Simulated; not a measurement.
# From HSE06 to G0W0: SnH2C (chair-type functionalised monolayer), part 2 of 2

Aim: the quasiparticle gap of SnH2C (chair-type functionalised monolayer), starting from HSE06.

HSE06, then G0W0 on it, plane waves, PAW. Known limits of the many-body steps: finite bands, screening cutoff and k mesh; no spin-orbit coupling in G0W0.

So far. Step 2 (The starting point: HSE06): Over mesh and listed points the gap is 3.044 eV, direct, at k = Γ. The program's warnings for this run: xc potential rough in thin density.

In doubt: masses and optical values from hybrid runs of this build are listed as unsure, which bears on the screening that GW takes from such a start.

## Step 3: G0W0 on the 6×6×1 mesh

G0W0 replaces the xc potential by a self-energy built once from the orbitals of the start. Levels are corrected in the window of bands that the input names, at points of the mesh.

This step: G0W0 on HSE06, plane waves, PAW; PAW set soft_1.

Contents of input.yaml:

```yaml
crystal:
  lattice:
    - [3.6052135561, 0.0, 0.0]
    - [-1.8026067781, 3.1222065257, 0.0]
    - [0.0, 0.0, 30.2]
  atoms:
    - { symbol: C, position: [0.3333333333, 0.6666666667, 0.5214790811] }
    - { symbol: Sn, position: [0.6666666667, 0.3333333333, 0.4994250545] }
    - { symbol: H, position: [0.3333333333, 0.6666666667, 0.5579564169] }
    - { symbol: H, position: [0.6666666667, 0.3333333333, 0.4420435831] }
  periodic: [true, true, false]
kpoints:
  mp_grid: { grid: [6, 6, 1] }
hamiltonian:
  xc: hse06
  pseudopotentials: { kind: paw, paw: { folder: soft_1 } }
scf:
  occupations: { method: fixed }
gw:
  n_empty_bands: 306
  ecut_chi: 54.0
  qp_bands: [v2, c2]
  qp_kpoints: band_edges
  screening: { model: contour_deformation }
```

Started as:

```console
$ dft run input.yaml --threads 4 --pin off --max-ram 17510MiB --backend cpu --events-out ev --progress --plain --runs-dir out
```

Numbers of over 12 decimals in the logs are rounded to 6 here.

Output:

```text
[...]
Crystal: 4 atoms, lattice volume = 339.938 Å³
Basis set: ecut = 420 eV, 6557 PW (Γ)
Bands: 14, of which v1, the nominal top of the filled ones, is band 10 counted from 1 (9 counted from 0)
Symmetry: 6 space group operations
[...]
k-points: 7 of 36 (time reversal used)
[...]
SCF iter   6: F=-6305.630356 eV  HF=-6305.630276 eV  |F-HF|=7.99e-5  |Δ(HF+E_count)|=   1.70e-4  Δρ=2.80e-4  dr2=1.07e-4  ethr=1.97e-5  ⟨swp⟩=4.6  Hψ=280  notcnv=0  defer=4
SCF 1 stopped early in 6 iterations: F = -6305.630356 eV  dr2 = 1.07e-4
[...]
Frozen-core exchange: fock
SCF iter   1: F=—  HF=-6309.869778 eV  |F-HF|=—  |Δ(HF+E_count)|=         —  Δρ=2.22e-3  dr2=8.57e-3  ethr=5.37e-6  ⟨swp⟩=14.1  Hψ=643  notcnv=0
[...]
SCF iter   5: F=-6309.872120 eV  HF=-6309.872122 eV  |F-HF|=1.25e-6  |Δ(HF+E_count)|=   5.65e-5  Δρ=2.50e-5  dr2=2.31e-6  ethr=2.88e-8  ⟨swp⟩=6.1  Hψ=421  notcnv=0  defer=4
SCF 2 stopped early in 5 iterations: F = -6309.872120 eV  dr2 = 2.31e-6
[...]
hybrid outer 1: dexx = +5.621e-3 eV, tail = 2.11e-5 eV
[...]
Frozen-core exchange: fock
SCF iter   1: F=—  HF=-6309.872046 eV  |F-HF|=—  |Δ(HF+E_count)|=         —  Δρ=1.68e-5  dr2=9.45e-7  ethr=5.26e-7  ⟨swp⟩=3.9  Hψ=256  notcnv=0
[...]
SCF iter   3: F=-6309.872047 eV  HF=-6309.872047 eV  |F-HF|=4.22e-8  |Δ(HF+E_count)|=   4.22e-7  Δρ=3.62e-6  dr2=5.32e-8  ethr=1.22e-9  ⟨swp⟩=4.9  Hψ=322  notcnv=0  defer=3
SCF 3 converged in 3 iterations: F = -6309.872047 eV  dr2 = 5.32e-8
[...]
NSCF: frozen V_eff on 7 k-points
Exchange-term sweep: 0 of 7 (spin, k) points
Exchange-term sweep: 1 of 7 (spin, k) points
Exchange-term sweep: 2 of 7 (spin, k) points
Exchange-term sweep: 3 of 7 (spin, k) points
Exchange-term sweep: 4 of 7 (spin, k) points
Exchange-term sweep: 5 of 7 (spin, k) points
Exchange-term sweep: 6 of 7 (spin, k) points
Exchange-term sweep: 7 of 7 (spin, k) points
G₀W₀ screening: q 1/7
[... further progress lines ...]
[...]
Free energy (F): -6309.872046 eV
Frozen-core exchange: fock
[...]
Internal energy: -6309.872046 eV  (E = F + TS)
E sigma→0 (E₀):  -6309.872046 eV
Fermi energy:    -5.403575 eV
[...]
--- Band table (eV; the first three rows and the last of 7) ---
  k-point 0: bands = [... 6 lower, -12.8069, -8.0324, -5.4036, -5.4036, -2.3592, -0.9046]
  k-point 1: bands = [... 6 lower, -12.6501, -8.0565, -7.2117, -5.9151, -1.2817, -0.3578]
  k-point 2: bands = [... 6 lower, -12.5356, -9.5913, -7.9409, -6.7490, -1.0896, 0.4047]
  k-point 6: bands = [... 6 lower, -12.7117, -9.8021, -9.3428, -7.9351, 0.2883, 1.4298]
  the weakly bound empty levels are not read free of the cell's end (exact_exchange)
  guard bands above this table: 2 of the run's 14 bands. The solve was not asked for them (output.publish_guard_bands: true or output.eigenvalues: true publishes all)
--- G₀W₀: contour deformation, 6 samples at zero and on the imaginary axis and 2 off it, 36 q-points, 306 empty bands' worth ---
  eigenvalues of the whole cell's RPA ε∞ on this k-mesh (on a slab, of 1 + 4πα/V) = 1.1065, 1.6660, 1.6660; static W/v taken at q = 0 is 0.734154
  bands read: the sum over 316 bands ends inside a degenerate multiplet in 1 slot, whose members it reads at an even weight; the widest, k=0: bands 316 to 317 (counted from 1) at 1/2 each
  gw.qp_kpoints: band_edges: 4 of 7 stored k-points solved, in 1 pass; an edge of the gap read off the rows below is read off those points alone
    valence top: of the k-points left out ik 4 came nearest to being solved in a further pass, in band 10 (counted from 1, as in the quasiparticle table): it holds the edge there only if its correction is more favourable than any solved in that band by at least 1.652 eV; those differ by 0.123 eV
    conduction bottom: of the k-points left out ik 4 came nearest to being solved in a further pass, in band 12 (counted from 1, as in the quasiparticle table): it holds the edge there only if its correction is more favourable than any solved in that band by at least 2.285 eV; those differ by 0.579 eV
    ik  band        ε_KS         Σx   Σc(E_QP)       V_xc       Z   E_QP_lin       E_QP  E_QP is
     0     9     -5.4036   -17.8701     1.5167   -16.1829  0.7981    -5.5745    -5.5741  root
     0    10     -5.4036   -17.8701     1.5167   -16.1829  0.7981    -5.5745    -5.5741  root
     0    11     -2.3592    -7.5385    -2.5991   -10.9821  0.8347    -1.5046    -1.5147  root
     0    12     -0.9046    -1.8303    -1.1392    -3.2761  0.9148    -0.5972    -0.5981  root
     1     9     -7.2117   -17.1909     1.7910   -15.0434  0.7896    -7.5703    -7.5682  root
     1    10     -5.9151   -17.6574     1.6161   -15.8245  0.7960    -6.1325    -6.1318  root
     1    11     -1.2817    -5.0017    -2.2633    -7.9680  0.8524    -0.5718    -0.5787  root
     1    12     -0.3578    -3.5771    -1.5334    -5.6070  0.8913     0.1413     0.1386  root
     2     9     -7.9409   -16.6580     2.1407   -13.7307  0.7932    -8.7392    -8.7275  root
     2    10     -6.7490   -17.4231     1.8136   -15.3344  0.7911    -7.0252    -7.0240  root
     2    11     -1.0896    -6.6360    -2.8714   -10.3212  0.8330    -0.2655    -0.2757  root
     2    12      0.4047    -3.2375    -2.0356    -5.8791  0.8706     1.0157     1.0107  root
     3     9     -8.0192   -16.5461     2.1071   -13.6331  0.7926    -8.8376    -8.8251  root
     3    10     -7.1048   -17.3391     1.9021   -15.1439  0.7889    -7.3994    -7.3980  root
     3    11     -1.2560    -7.2292    -2.9390   -11.0096  0.8277    -0.4036    -0.4146  root
     3    12      0.3635    -5.4409    -2.8804    -9.2071  0.8359     1.2621     1.2492  root
```

Run time: 5.8 min. Hardware: 4 threads of Arm Neoverse V1, shared host; peak memory 2.1 GiB; 22 min of CPU time.

Numbers from this step:

| Quantity | Value |
| --- | --- |
| bands summed | 316 |
| plane waves in the screening matrix | 301 |
| q-points in the mesh | 36 |
| G0W0 gap over the corrected points | 4.059 eV |
| k of the valence top | 0, 0, 0 |
| k of the conduction bottom | 0, 0, 0 |
| starting gap on the mesh | 3.044 eV |
| Z at the valence top | 0.7981 |
| Z at the conduction bottom | 0.8347 |
| least direct G0W0 gap over the corrected points | 4.059 eV |

Over 4 of 7 irreducible mesh points the G0W0 gap is 4.059 eV, direct, at k = Γ. The HSE06 gap of this run on the mesh is 3.044 eV. The two states that bound the G0W0 gap lie that far apart at the start, so the correction of the gap is 4.059 − 3.044 = +1.015 eV.

Labels follow the order of the start: v1 is the top filled band, c1 the lowest empty one; levels that stay degenerate share a row, the window can cut a multiplet, doubted levels are not marked in this list, bands outside the window were not corrected, and the list may be a part of the corrected levels. The levels before and after the correction (eV, zero at the valence-band top of each column):

|  | conduction bottom | valence top |
| --- | --- | --- |
| HSE06 | 3.04 | 0.00 |
| G0W0 | 4.06 | 0.00 |

|  | level | occupation | energy (eV) |
| --- | --- | --- | --- |
| HSE06 | Γ v2-v1 | 2 | 0.000 |
| HSE06 | Γ c1 | 0 | 3.044 |
| HSE06 | Γ c2 | 0 | 4.499 |
| G0W0 | Γ v2-v1 | 2 | 0.000 |
| G0W0 | Γ c1 | 0 | 4.059 |
| G0W0 | Γ c2 | 0 | 4.976 |

The parts of the quasiparticle energy for the two states that bound the G0W0 gap, in eV on the run's own scale (QP = start + Σx + Σc − Vxc, with Σc at the quasiparticle energy):

| edge | k | band | start | Σx | Σc | Vxc | Z | QP |
| --- | --- | --- | --- | --- | --- | --- | --- | --- |
| valence top | Γ | 9 | −5.404 | −17.870 | 1.517 | −16.183 | 0.798 | −5.574 |
| conduction bottom | Γ | 11 | −2.359 | −7.538 | −2.599 | −10.982 | 0.835 | −1.515 |

For a hybrid start, Vxc holds its share of exact exchange.

## Step 4: Side by side

Each gap is the least one over the points named; times are wall times on shared hosts, not benchmarks. A G0W0 time includes the run's own self-consistent start. Runs with listed points see these and the mesh alone, so an edge that moves elsewhere is missed.

| level | mesh | files, cutoff | bands summed, screening | points | gap (eV) | valence top | conduction bottom | least direct gap (eV) | time |
| --- | --- | --- | --- | --- | --- | --- | --- | --- | --- |
| HSE06 | 6×6×1 | soft_1 PAW, 420 eV | - | mesh and listed points | 3.044 | Γ | Γ | 3.044 | 73 s |
| G0W0@HSE06 | 6×6×1 | soft_1 PAW, 420 eV | 316, 54 eV | 4 of 7 irreducible mesh points | 4.059 | Γ | Γ | 4.059 | 5.8 min |

## Step 5: Outcome

```yaml
hse06_gap_over_mesh_and_listed_points: 3.044 eV, direct, at k = Γ
g0w0_hse06_gap_over_4_of_7_irreducible_mesh_points: 4.059 eV, direct, at k = Γ
gw_settings: 6×6×1 mesh, 306 empty bands, screening to 54 eV, PAW set soft_1 files
known_limits: finite bands, screening cutoff and k mesh; no spin-orbit coupling in G0W0
```

**Reading.** Over 4 of 7 irreducible mesh points the G0W0 gap is 4.059 eV, direct, at k = Γ. The HSE06 gap of this run on the mesh is 3.044 eV. The two states that bound the G0W0 gap lie that far apart at the start, so the correction of the gap is 4.059 − 3.044 = +1.015 eV. The valence state moves by −5.574 − (−5.404) = −0.170 eV and the conduction state by −1.515 − (−2.359) = +0.844 eV, on the run's own scale; how far single levels stand from their limit in bands is not shown. Both edges that HSE06 shows over mesh and listed points lie at k points where levels were corrected. Levels at other points were not corrected, so a lower G0W0 gap elsewhere in the zone is not ruled out. No second run with other bands and screening cutoff is shown, so the distance to the basis limit is not known. On another start, G0W0@PBE runs of this series (6×6×1 mesh, soft_1 PAW; not shown as steps) give 3.313 eV with 118 bands and 27 eV, 3.520 eV with 316 bands and 54 eV and 3.673 eV with 669 bands and 90 eV. G0W0 on other starts in this series, not shown as steps and not all at these settings: 3.520 eV on PBE (6×6×1, soft_1 PAW, 316 bands, 54 eV). Two runs of this series at another level, not shown as steps, test spin-orbit coupling. PBE+SOC against PBE: 2.123 − 2.159 = −0.036 eV. The runs also differ in mesh (6×6×1 and 9×9×1), so how much of this comes from spin-orbit coupling alone is not known. What spin-orbit coupling does to the G0W0 levels was not computed, so no sum with the G0W0 gap is formed. The G0W0 runs are scalar-relativistic. No pair of G0W0 runs that differ in the mesh alone is shown (6×6×1 is a supercell whose nearest images lie 22 Å apart), so the error from the mesh is not known here. G0W0 is shown with one set of atomic data (soft_1 PAW), so the error from the files is not known here.

[Paths, hosts, dates, memory and timing lines, banners, echoed tables and standing remarks are left out of the program output.]

[Logs are printed without paths, hosts, clocks, repeated set-up lines and the standing remarks that a program may print on its own settings, such as how far it seeks lower states.]

[Runs of the session that timed out or met a known fault of the program may be left out.]

[Cells called generated may have been cut or substituted from an entry of the Crystallography Open Database or the Materials Project.]

[Hosts, paths, dates, database ids (printed as entryN), source tags and the programs' standing remarks are cut or masked in the printed files.]
